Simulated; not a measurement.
**ZrTeSe monolayer, Janus: modes against biaxial strain in the plane of the sheet**

Aim: how do the optical modes of ZrTeSe monolayer, Janus shift and split under this strain?

Method: DFT PBE, scalar-relativistic, plane waves, PAW; PAW set soft_1.

## Step 1: Set-up

The cell holds 3 atoms: 1 Zr, 1 Se and 1 Te. Cell: a = 3.750 Å, b = 3.750 Å, c = 30.000 Å, α = 90.0°, β = 90.0°, γ = 120.0°. Vacuum lies along c. The height across the vacuum is the one that the program set for its solve, not the one typed.

## Step 2: A rough relaxation first

The start is far from rest, so a relaxation with loose tolerances brings it close first. The program lengthens the typed cell of 20.0 Å along the normal to 30.0 Å, as its cut-off of the electrostatics needs, and moves no atom.

Input file input.yaml:

```yaml
crystal:
  lattice:
    - [3.75, 0.0, 0.0]
    - [-1.875, 3.2476, 0.0]
    - [0.0, 0.0, 20.0]
  atoms:
    - { symbol: Zr, position: [0.0, 0.0, 0.5] }
    - { symbol: Se, position: [0.333333, 0.666667, 0.575] }
    - { symbol: Te, position: [0.666667, 0.333333, 0.42] }
  periodic: [true, true, false]
kpoints:
  mp_grid: { grid: [6, 6, 1] }
hamiltonian:
  xc: pbe
  pseudopotentials: { kind: paw, paw: { folder: soft_1 } }
scf:
  occupations: { method: gaussian, width: 0.1 }
output:
  forces: true
  stress: true
  eigenvalues: true
relax:
  adjacent_minimum: "off"
  f_tol: 0.05
  max_steps: 80
  cell: { stress_2d_tol: 0.02 }
```

The run is started by

```bash
$ dft run input.yaml --threads 4 --pin off --max-ram 16384MiB --backend cpu --events-out ev --progress --plain --runs-dir out
```

Numbers of over 12 decimals in the logs are rounded to 6 here.

Output:

```text
[...]
F+E_penalty+E_count = -16636.35218299 eV   max|allowed force component| = 1.404e-2 eV/Å   (the final SCF, on the basis selected at the relaxed cell)
  cell:  # Å, volume = 389.1751 Å³
    - [3.870317, 0, 0]
    - [-1.935159, 3.351793, 0]
    - [0, 0, 30.0]
  atoms:
    - { symbol: Zr, position: [0, 0, 0.336766] }
    - { symbol: Se, position: [0.333333, 0.666667, 0.386523] }
    - { symbol: Te, position: [0.666667, 0.333333, 0.273377] }
[key lines of the parts left out:]
SCF converged after 9 iterations
Free energy (F): -16636.352183 eV
Fermi energy:    -4.873034 eV
P = ½ c Tr σ = 0.0151 N/m
```

Run time: 13 s. Hardware: 4 threads of Arm Neoverse V2, shared host; peak memory 0.69 GiB; 49 s of CPU time.

Step by step:

| step | energy less that of the first step (eV) | largest force component (eV/Å) | volume (Å³) |
| --- | --- | --- | --- |
| 1 | 0.0000 | 3.6756 | 365.36 |
| 2 | -0.6333 | 0.6483 | 370.56 |
| 3 | -0.6594 | 0.7943 | 384.13 |
| 4 | -0.6960 | 0.1204 | 390.04 |
| 5 | -0.6967 | 0.0141 | 389.18 |
| 6* | -0.6972 | 0.0140 | 389.18 |

Relaxation steps marked * repeat the geometry before them on a plane-wave basis chosen anew for their cell, so energy and pressure can jump there.

The run keeps the 6 symmetry operations that it works with, so distortions that break them were not tested.

| cell as run | before | after | change |
| --- | --- | --- | --- |
| a (Å) | 3.750 | 3.870 | +3.2 % |
| b (Å) | 3.750 | 3.870 | +3.2 % |

The atoms that moved most (Å, along periodic axes as changes of fractional coordinates times the final cell, across vacuum about the mean position):

| atom | dx | dy | dz | length |
| --- | --- | --- | --- | --- |
| Te3 | 0.000 | 0.000 | -0.199 | 0.199 |
| Zr1 | 0.000 | 0.000 | 0.103 | 0.103 |
| Se2 | 0.000 | 0.000 | 0.096 | 0.096 |

The relaxed structure:

```xyz
3
Lattice="3.8703 0.0000 0.0000 -1.9352 3.3518 0.0000 0.0000 0.0000 30.0000" Properties=species:S:1:pos:R:3
Zr    0.0000    0.0000   10.1030
Se    0.0000    2.2345   11.5957
Te    1.9352    1.1173    8.2013
```

Numbers from this step:

- gap on the k-mesh: 0 eV
- area per atom: 4.324 Å²

The relaxation ends with a largest force component of 0.014 eV/Å.

## Step 3: Relaxation

Harmonic phonons are second derivatives at a point where the forces vanish, and they are wanted at zero stress, so atoms and cell are relaxed first.

input.yaml, the sections that differ from step 2:

```yaml
crystal:
  lattice:
    - [3.870317254, 0.0, 0.0]
    - [-1.935158627, 3.3517930627, 0.0]
    - [0.0, 0.0, 30.0]
  atoms:
    - { symbol: Zr, position: [0.0, 0.0, 0.3367659596] }
    - { symbol: Se, position: [0.3333333333, 0.6666666667, 0.3865234776] }
    - { symbol: Te, position: [0.6666666667, 0.3333333333, 0.2733772295] }
  periodic: [true, true, false]
kpoints:
  mp_grid: { grid: [12, 12, 1] }
relax:
  adjacent_minimum: "off"
  f_tol: 0.005
  max_steps: 80
  cell: { stress_2d_tol: 0.02 }
# hamiltonian, scf, output: as in step 2
```

Output:

```text
[...]
Crystal: 3 atoms, lattice volume = 389.175 Å³
Basis set: ecut = 420 eV, 7685 PW (Γ), exchange–correlation on 54×54×432 points (8 copies of the dense FFT grid, shifted against one another)
Bands: 27, of which v1, the nominal top of the filled ones, is band 22 counted from 1 (21 counted from 0)
Symmetry: 6 space group operations
[...]
--- Relaxed structure (5 steps of the walk, 5 accepted, 1 SCFs on fresh bases) ---
[...]
cell:  # Å, volume = 393.1273 Å³
    - [3.889920, 0.0, 0]
    - [-1.944960, 3.368769, 0]
    - [0, 0, 30.0]
  atoms:
    - { symbol: Zr, position: [0, 0, 0.336738] }
    - { symbol: Se, position: [0.333333, 0.666667, 0.386054] }
    - { symbol: Te, position: [0.666667, 0.333333, 0.273875] }
[key lines of the parts left out:]
SCF converged after 8 iterations
Free energy (F): -16636.370159 eV
Fermi energy:    -4.904774 eV
P = ½ c Tr σ = -0.0005 N/m
```

Wall time 31 s (4 threads); peak memory 0.79 GiB; 2 min of CPU time.

Relaxation path:

| step | energy less that of the first step (eV) | largest force component (eV/Å) | volume (Å³) |
| --- | --- | --- | --- |
| 1 | 0.0000 | 0.0600 | 389.18 |
| 2 | -0.0006 | 0.0992 | 392.57 |
| 3 | -0.0015 | 0.0170 | 392.36 |
| 4 | -0.0015 | 0.0050 | 392.90 |
| 5 | -0.0015 | 0.0005 | 393.13 |
| 6* | -0.0016 | 0.0006 | 393.13 |

Relaxation steps marked * repeat the geometry before them on a plane-wave basis chosen anew for their cell, so energy and pressure can jump there.

The run keeps the 6 symmetry operations that it works with, so distortions that break them were not tested.

| cell as run | before | after | change |
| --- | --- | --- | --- |
| a (Å) | 3.870 | 3.890 | +0.5 % |
| b (Å) | 3.870 | 3.890 | +0.5 % |

The atoms that moved most (Å, along periodic axes as changes of fractional coordinates times the final cell, across vacuum about the mean position):

| atom | dx | dy | dz | length |
| --- | --- | --- | --- | --- |
| Te3 | 0.000 | 0.000 | 0.015 | 0.015 |
| Se2 | 0.000 | 0.000 | -0.014 | 0.014 |

Final coordinates:

```cif
data_structure
_symmetry_space_group_name_H-M 'P 1'
_symmetry_Int_Tables_number 1
_cell_length_a 3.8899
_cell_length_b 3.8899
_cell_length_c 30.0000
_cell_angle_alpha 90.000
_cell_angle_beta 90.000
_cell_angle_gamma 120.000
_cell_volume 393.13
loop_
_atom_site_label
_atom_site_type_symbol
_atom_site_fract_x
_atom_site_fract_y
_atom_site_fract_z
_atom_site_occupancy
Zr1 Zr 0.00000 0.00000 0.33674 1
Se2 Se 0.33333 0.66667 0.38605 1
Te3 Te 0.66667 0.33333 0.27387 1
```

Numbers from this step:

```yaml
area_per_atom: 4.368 Å²
```

The relaxation ends with a largest force component of 5.6e-4 eV/Å.

## Step 4: Tight relaxation

Phonons need small forces and stress, so the relaxation is finished with tight tolerances on 12×12×1 k points.

Input file input.yaml:

```yaml
crystal:
  lattice:
    - [3.8899197355, 0.0, 0.0]
    - [-1.9449598678, 3.3687693096, 0.0]
    - [0.0, 0.0, 30.0]
  atoms:
    - { symbol: Zr, position: [0.0, 0.0, 0.3367376552] }
    - { symbol: Se, position: [0.3333333333, 0.6666666667, 0.386054139] }
    - { symbol: Te, position: [0.6666666667, 0.3333333333, 0.2738748725] }
  periodic: [true, true, false]
kpoints:
  mp_grid: { grid: [12, 12, 1] }
hamiltonian:
  xc: pbe
  pseudopotentials: { kind: paw, paw: { folder: soft_1 } }
scf:
  occupations: { method: methfessel_paxton, width: 0.2 }
output:
  forces: true
  stress: true
  eigenvalues: true
  write_density: true
  write_potential: true
  elf: true
  volumetric_format: npy
relax:
  adjacent_minimum: "off"
  f_tol: 0.001
  max_steps: 60
  cell: { stress_2d_tol: 0.002 }
```

Output:

```text
[...]
Crystal: 3 atoms, lattice volume = 393.127 Å³
Basis set: ecut = 420 eV, 7805 PW (Γ), exchange–correlation on 54×54×432 points (8 copies of the dense FFT grid, shifted against one another)
Bands: 27, of which v1, the nominal top of the filled ones, is band 22 counted from 1 (21 counted from 0)
Symmetry: 6 space group operations
[...]
--- Relaxed structure (4 steps of the walk, 4 accepted, 1 SCFs on fresh bases) ---
[...]
cell:  # Å, volume = 392.9379 Å³
    - [3.888983, 2.886055749102709e-11, 0]
    - [-1.944491, 3.367958, 0]
    - [0, 0, 30.0]
  atoms:
    - { symbol: Zr, position: [0, 0, 0.336736] }
    - { symbol: Se, position: [0.333333, 0.666667, 0.386076] }
    - { symbol: Te, position: [0.666667, 0.333333, 0.273855] }
[key lines of the parts left out:]
SCF converged after 10 iterations
Free energy (F): -16636.368445 eV
Fermi energy:    -4.903976 eV
P = ½ c Tr σ = -0.0001 N/m
```

The job ended after 29 s (4 threads; peak memory 0.79 GiB; 1.8 min of CPU time).

Little changed from the start: no atom moved by 0.005 Å and no cell edge by 0.1 %.

This step gave:

| Property | Result |
| --- | --- |
| area per atom | 4.366 Å² |

Electrostatic potential energy in the ac plane at fractional y = 0.333, with atoms of Te within 0.2 Å of it. With pseudopotentials it is smooth inside the atoms' cores, unlike the true potential.

Ten even steps from '_' (-13 eV) to '@' (0 eV), each cell a mean:
```
@@@@@@@@@@@@@@@@@@@@@@@@@@@@
@@@@@@@@@@@@@@@@@@@@@@@@@@@@
@@@@@@@@@@@@@@@@@@@@@@@@@@@@
@@@@@@@@@@@@@@@@@@@@@@@@@@@@
@@@@@@@@@@@@@@@@@@@@@@@@@@@@
@@@@@@@@@@@@@@@@@@@@@@@@@@@@
@@@@@@@@@@@@@@@@@@@@@@@@@@@@
@@@@@@@@@@@@@@@@@@@@@@@@@@@@
@@@@@@@@@@@@@@@@@@@@@@@@@@@@
@@@@@@@@@@@@@@@@@@@@@@@@@@@@
@@@@@@@@@@@@@@@@@@@@@@@@@@@@
@@@@@@@@@@@@@@@@@@@@@@@@@@@@
@@@@@@@@@@@@@@@@@@@@@@@@@@@@
@@@@@@@@@@@@@@@@@@@@@@@@@@@@
**++==++**##%%@@@@@@@@@@%%%%
--::....--++**##%%%%%%####++
++======++++==--::::::::--==
**%%%%%%##--____::**++____..
@@@@@@@@@@%%%%****++++**##%%
@@@@@@@@@@@@@@@@@@@@@@@@@@@@
@@@@@@@@@@@@@@@@@@@@@@@@@@@@
@@@@@@@@@@@@@@@@@@@@@@@@@@@@
@@@@@@@@@@@@@@@@@@@@@@@@@@@@
@@@@@@@@@@@@@@@@@@@@@@@@@@@@
```
Columns run along a (3.9 Å; values clipped at the 3rd and 97th percentile), rows up along c (30.0 Å). Atoms in or near the plane, at fractional coordinates: Te at (0.67, 0.27).

Valence density in the ac plane at fractional y = 0.333, with atoms of Te within 0.2 Å of it. It is the smooth field of the valence electrons, not physical close to the nuclei.

Values in e/Å³, 24 rows by 14 columns, each cell a mean:
```
 0  0  0  0  0  0  0  0  0  0  0  0  0  0
 0  0  0  0  0  0  0  0  0  0  0  0  0  0
 0  0  0  0  0  0  0  0  0  0  0  0  0  0
 0  0  0  0  0  0  0  0  0  0  0  0  0  0
 0  0  0  0  0  0  0  0  0  0  0  0  0  0
 0  0  0  0  0  0  0  0  0  0  0  0  0  0
 0  0  0  0  0  0  0  0  0  0  0  0  0  0
 0  0  0  0  0  0  0  0  0  0  0  0  0  0
 0  0  0  0  0  0  0  0  0  0  0  0  0  0
 0  0  0  0  0  0  0  0  0  0  0  0  0  0
 0  0  0  0  0  0  0  0  0  0  0  0  0  0
 0  0  0  0  0  0  0  0  0  0  0  0  0  0
 0  0  0  0  0  0  0  0  0  0  0  0  0  0
 0  0  0  0  0  0  0  0  0  0  0  0  0  0
 0  0  0  0  0  0  0  0  0  0  0  0  0  0
 0  0  0  0  0  0  0  0  0  0  0  0  0  0
 0  0  0  0  0  0  0  1  1  1  1  1  0  0
 0  0  0  0  0  0  1  3  7 10  9  4  1  0
 0  0  0  0  0  0  0  0  0  0  0  0  0  0
 0  0  0  0  0  0  0  0  0  0  0  0  0  0
 0  0  0  0  0  0  0  0  0  0  0  0  0  0
 0  0  0  0  0  0  0  0  0  0  0  0  0  0
 0  0  0  0  0  0  0  0  0  0  0  0  0  0
 0  0  0  0  0  0  0  0  0  0  0  0  0  0
```
Columns run along a (3.9 Å), rows up along c (30.0 Å). Atoms in or near the plane, at fractional coordinates: Te at (0.67, 0.27).

ELF in the ac plane at fractional y = 0.333, with atoms of Te within 0.2 Å of it. It is the smooth field of the valence electrons, not physical close to the nuclei.

Ten even steps from '0' (0.00) to '9' (0.76), each cell a mean:
```
00000000000000
00000000000000
00000000000000
00000000000000
00000000000000
00000000000000
00000000000000
00000000000000
00000000000000
00000000000000
00000000000000
00000000000000
00000000000000
34554210000001
89999741000136
33433222222222
42123566655666
74236864211367
41002689999997
00000012333321
00000000000000
00000000000000
00000000000000
00000000000000
```
Columns run along a (3.9 Å), rows up along c (30.0 Å). Atoms in or near the plane, at fractional coordinates: Te at (0.67, 0.27).

The largest force component left is 0.084 meV/Å, within the tolerances set.

## Step 5: Modes at rest

Phonons follow from the second derivative of the energy, found here by linear response.

The modes at rest are the reference of the series.

input.yaml, the sections that differ from step 4:

```yaml
crystal:
  lattice:
    - [3.8889826561, 0.0, 0.0]
    - [-1.9444913281, 3.3679577751, 0.0]
    - [0.0, 0.0, 30.0]
  atoms:
    - { symbol: Zr, position: [0.0, 0.0, 0.3367355021] }
    - { symbol: Se, position: [0.3333333333, 0.6666666667, 0.3860760934] }
    - { symbol: Te, position: [0.6666666667, 0.3333333333, 0.2738550712] }
  periodic: [true, true, false]
output:
  eigenvalues: true
phonons:
  method: dfpt
# kpoints, hamiltonian, scf: as in step 4
# relax: removed
```

Output:

```text
[...]
Crystal: 3 atoms, lattice volume = 392.938 Å³
Basis set: ecut = 420 eV, 7805 PW (Γ), exchange–correlation on 54×54×432 points (8 copies of the dense FFT grid, shifted against one another)
Bands: 27, of which v1, the nominal top of the filled ones, is band 22 counted from 1 (21 counted from 0)
Symmetry: 6 space group operations
k-points: 43 of 144 (irreducible under 2 space group operations, time reversal used)
[...]
SCF iter  12: F=-16636.368445 eV  HF=-16636.368445 eV  |F-HF|=3.02e-10  |Δ(HF+E_count)|=   1.85e-9  S|Δr|=    0.00e0  Δρ=3.67e-8  dr2=4.45e-12  ethr=1.00e-12  ⟨swp⟩=14.8  Hψ=9808  notcnv=0
SCF 1 converged in 12 iterations: F = -16636.368445 eV  dr2 = 4.45e-12
[...]
DFPT response loops at Γ: preconditioner auto → none (partly filled bands, converged f_vac=0.759); β = 0.50; Broyden in place of MSR1
SCF converged after 12 iterations
[...]
Free energy (F): -16636.368445 eV
[...]
Internal energy: -16636.369303 eV  (E = F + TS)
E sigma→0 (E₀):  -16636.368659 eV
Entropy (-TS):   0.000859 eV (0.286 meV/atom)
Fermi energy:    -4.903976 eV
Step filling:    the computed levels leave a gap of 0.0000 eV = 0.0 smearing widths at the electron count; against every level under it full and every level over it empty, smearing changes F+E_penalty+E_count by -0.366 meV and its σ→0 estimate by -0.581 meV
[...]
--- Band table (eV; the first three rows and the last of 43) ---
  k-point 0: bands = [... 18 lower, -7.7113, -6.5140, -4.6992, -4.6992, -4.2652, -4.2652, -3.7586, -1.1560, ... 1 higher]
  k-point 1: bands = [... 18 lower, -7.6893, -6.3476, -5.3982, -5.0608, -4.1610, -3.8906, -3.5375, -1.4987, ... 1 higher]
  k-point 2: bands = [... 18 lower, -7.6420, -6.5492, -6.0450, -5.4843, -4.2917, -3.4487, -3.2596, -1.9233, ... 1 higher]
  k-point 42: bands = [... 18 lower, -8.0047, -7.5762, -7.2667, -6.6863, -3.8461, -3.3471, -2.7390, -1.8104, ... 1 higher]
--- Phonons (Γ-DFPT): 6 representative perturbations + reference, on 43 of 144 k-points (Σ response iterations 27) ---
  k mesh reduced under 2 symmetry operations, with k and −k counted as one. Each operation leaves every solved perturbation unchanged. A smaller set is not used because it would not reduce the number of displacements times k-points to solve
  ASR residual: 1.111e-4 → 0.000e0 eV/Å²; symmetrization residual: 8.033e-5 eV/Å²
  ASR residual per site (eV/Å²): 1.11e-4 6.02e-5 6.77e-5
  Γ frequencies (cm⁻¹): 0.00 0.00 0.00 93.25 93.25 142.81 142.81 153.67 236.29
  non-analytic LO–TO correction: not included (Born effective charges unavailable; polar crystals: no LO–TO splitting at Γ)
```

The job ended after 99 s (4 threads; peak memory 1.9 GiB).

This step gave:

```
sum-rule residual before enforcement                    : 1.11e-4 eV/Å²
point group                                             : 3m
highest optical mode at the zone centre (no LO-TO term) : 236.3 cm⁻¹
lowest optical zone-centre mode                         : 93.25 cm⁻¹
```

Patterns of degenerate modes are one choice out of their space. Modes at Γ, with each element's share of the kinetic energy:

| mode | frequency (cm⁻¹) | symmetry | Zr % | Se % | Te % |
| --- | --- | --- | --- | --- | --- |
| 1 | 0.0 | acoustic | 31 | 27 | 43 |
| 2 | 0.0 | acoustic | 31 | 27 | 43 |
| 3 | 0.0 | acoustic | 31 | 27 | 43 |
| 4 | 93.2 | E | 35 | 9 | 55 |
| 5 | 93.2 | E | 35 | 9 | 55 |
| 6 | 142.8 | E | 34 | 64 | 2 |
| 7 | 142.8 | E | 34 | 64 | 2 |
| 8 | 153.7 | A1 | 3 | 50 | 48 |
| 9 | 236.3 | A1 | 67 | 24 | 9 |

Displacements in mode 4 (93.2 cm⁻¹), the largest set to 1:
```
Zr1  0.24 -0.94  0.00
Se2  0.13 -0.52  0.00
Te3 -0.25  1.00  0.00
```

Displacements in mode 8 (153.7 cm⁻¹), the largest set to 1:
```
Zr1  0.00  0.00  0.21
Se2  0.00  0.00  1.00
Te3  0.00  0.00 -0.77
```

Before it was imposed, the acoustic sum rule was missed by 1.1e-4 eV/Å². Small misses are needed for a sound result but don't prove that mesh and cutoff are converged. The lowest optical mode is real, 93.2 cm⁻¹.

## Step 6: Relaxation of a member: biaxial strain of +5 % in the plane of the sheet

The cell takes a biaxial strain of +5 % in the plane of the sheet. The cell is held, and the atoms relax in it.

input.yaml, the sections that differ from step 5:

```yaml
crystal:
  lattice:
    - [4.0834317889, 0.0, 0.0]
    - [-2.0417158945, 3.5363556638, 0.0]
    - [0.0, 0.0, 30.0]
  atoms:
    - { symbol: Zr, position: [0.0, 0.0, 0.3369330758] }
    - { symbol: Se, position: [0.3333333333, 0.6666666667, 0.3834386275] }
    - { symbol: Te, position: [0.6666666667, 0.3333333333, 0.2762949634] }
  periodic: [true, true, false]
output:
  forces: true
  stress: true
  eigenvalues: true
relax:
  adjacent_minimum: "off"
  f_tol: 0.001
  max_steps: 60
# kpoints, hamiltonian, scf: as in step 5
# phonons: removed
```

Output:

```text
[...]
--- Relaxed structure (4 steps of the walk, 3 accepted, 0 SCFs on fresh bases) ---
  F+E_penalty+E_count = -16636.25411989 eV   max|allowed force component| = 2.447e-4 eV/Å
  cell:  # Å, volume = 433.2140 Å³
    - [4.083432, 2.8867416320211484e-11, 0.0]
    - [-2.041716, 3.536356, 0.0]
    - [0.0, 0.0, 30.0]
  atoms:
    - { symbol: Zr, position: [0, 0, 0.336996] }
    - { symbol: Se, position: [0.333333, 0.666667, 0.382787] }
    - { symbol: Te, position: [0.666667, 0.333333, 0.276883] }
[key lines of the parts left out:]
SCF converged after 6 iterations
Free energy (F): -16636.254120 eV
Fermi energy:    -4.851221 eV
P = ½ c Tr σ = -2.5931 N/m
```

It took 21 s on 4 threads; peak memory 0.84 GiB.

Relaxation path:

| step | energy less that of the first step (eV) | largest force component (eV/Å) |
| --- | --- | --- |
| 1 | 0.0000 | 0.1464 |
| 2 | 0.0050 | 0.2561 |
| 3 | -0.0026 | 0.0047 |
| 4 | -0.0026 | 0.0002 |

Relaxation step 2 was tried and not accepted.

Forces are held to the 6 operations that the run works with; a distortion that breaks them can't arise in this run.

The atoms that moved most (Å):

| atom | dx | dy | dz | length |
| --- | --- | --- | --- | --- |
| Se2 | 0.000 | 0.000 | -0.020 | 0.020 |
| Te3 | 0.000 | 0.000 | 0.018 | 0.018 |

Final coordinates:

```xyz
3
Lattice="4.0834 0.0000 0.0000 -2.0417 3.5364 0.0000 0.0000 0.0000 30.0000" Properties=species:S:1:pos:R:3
Zr    0.0000    0.0000   10.1099
Se    0.0000    2.3576   11.4836
Te    2.0417    1.1788    8.3065
```

Numbers from this step:

| Property | Result |
| --- | --- |
| gap on the k-mesh | 0.3954 eV |
| area per atom | 4.813 Å² |

The largest force component left is 0.25 meV/Å.

[end of part 1 of 2]

[Logs are printed without paths, hosts, clocks, repeated set-up lines and the standing remarks that a program may print on its own settings, such as how far it seeks lower states.]

[Hosts, paths, dates, database ids (printed as entryN), source tags and the programs' standing remarks are cut or masked in the printed files.]
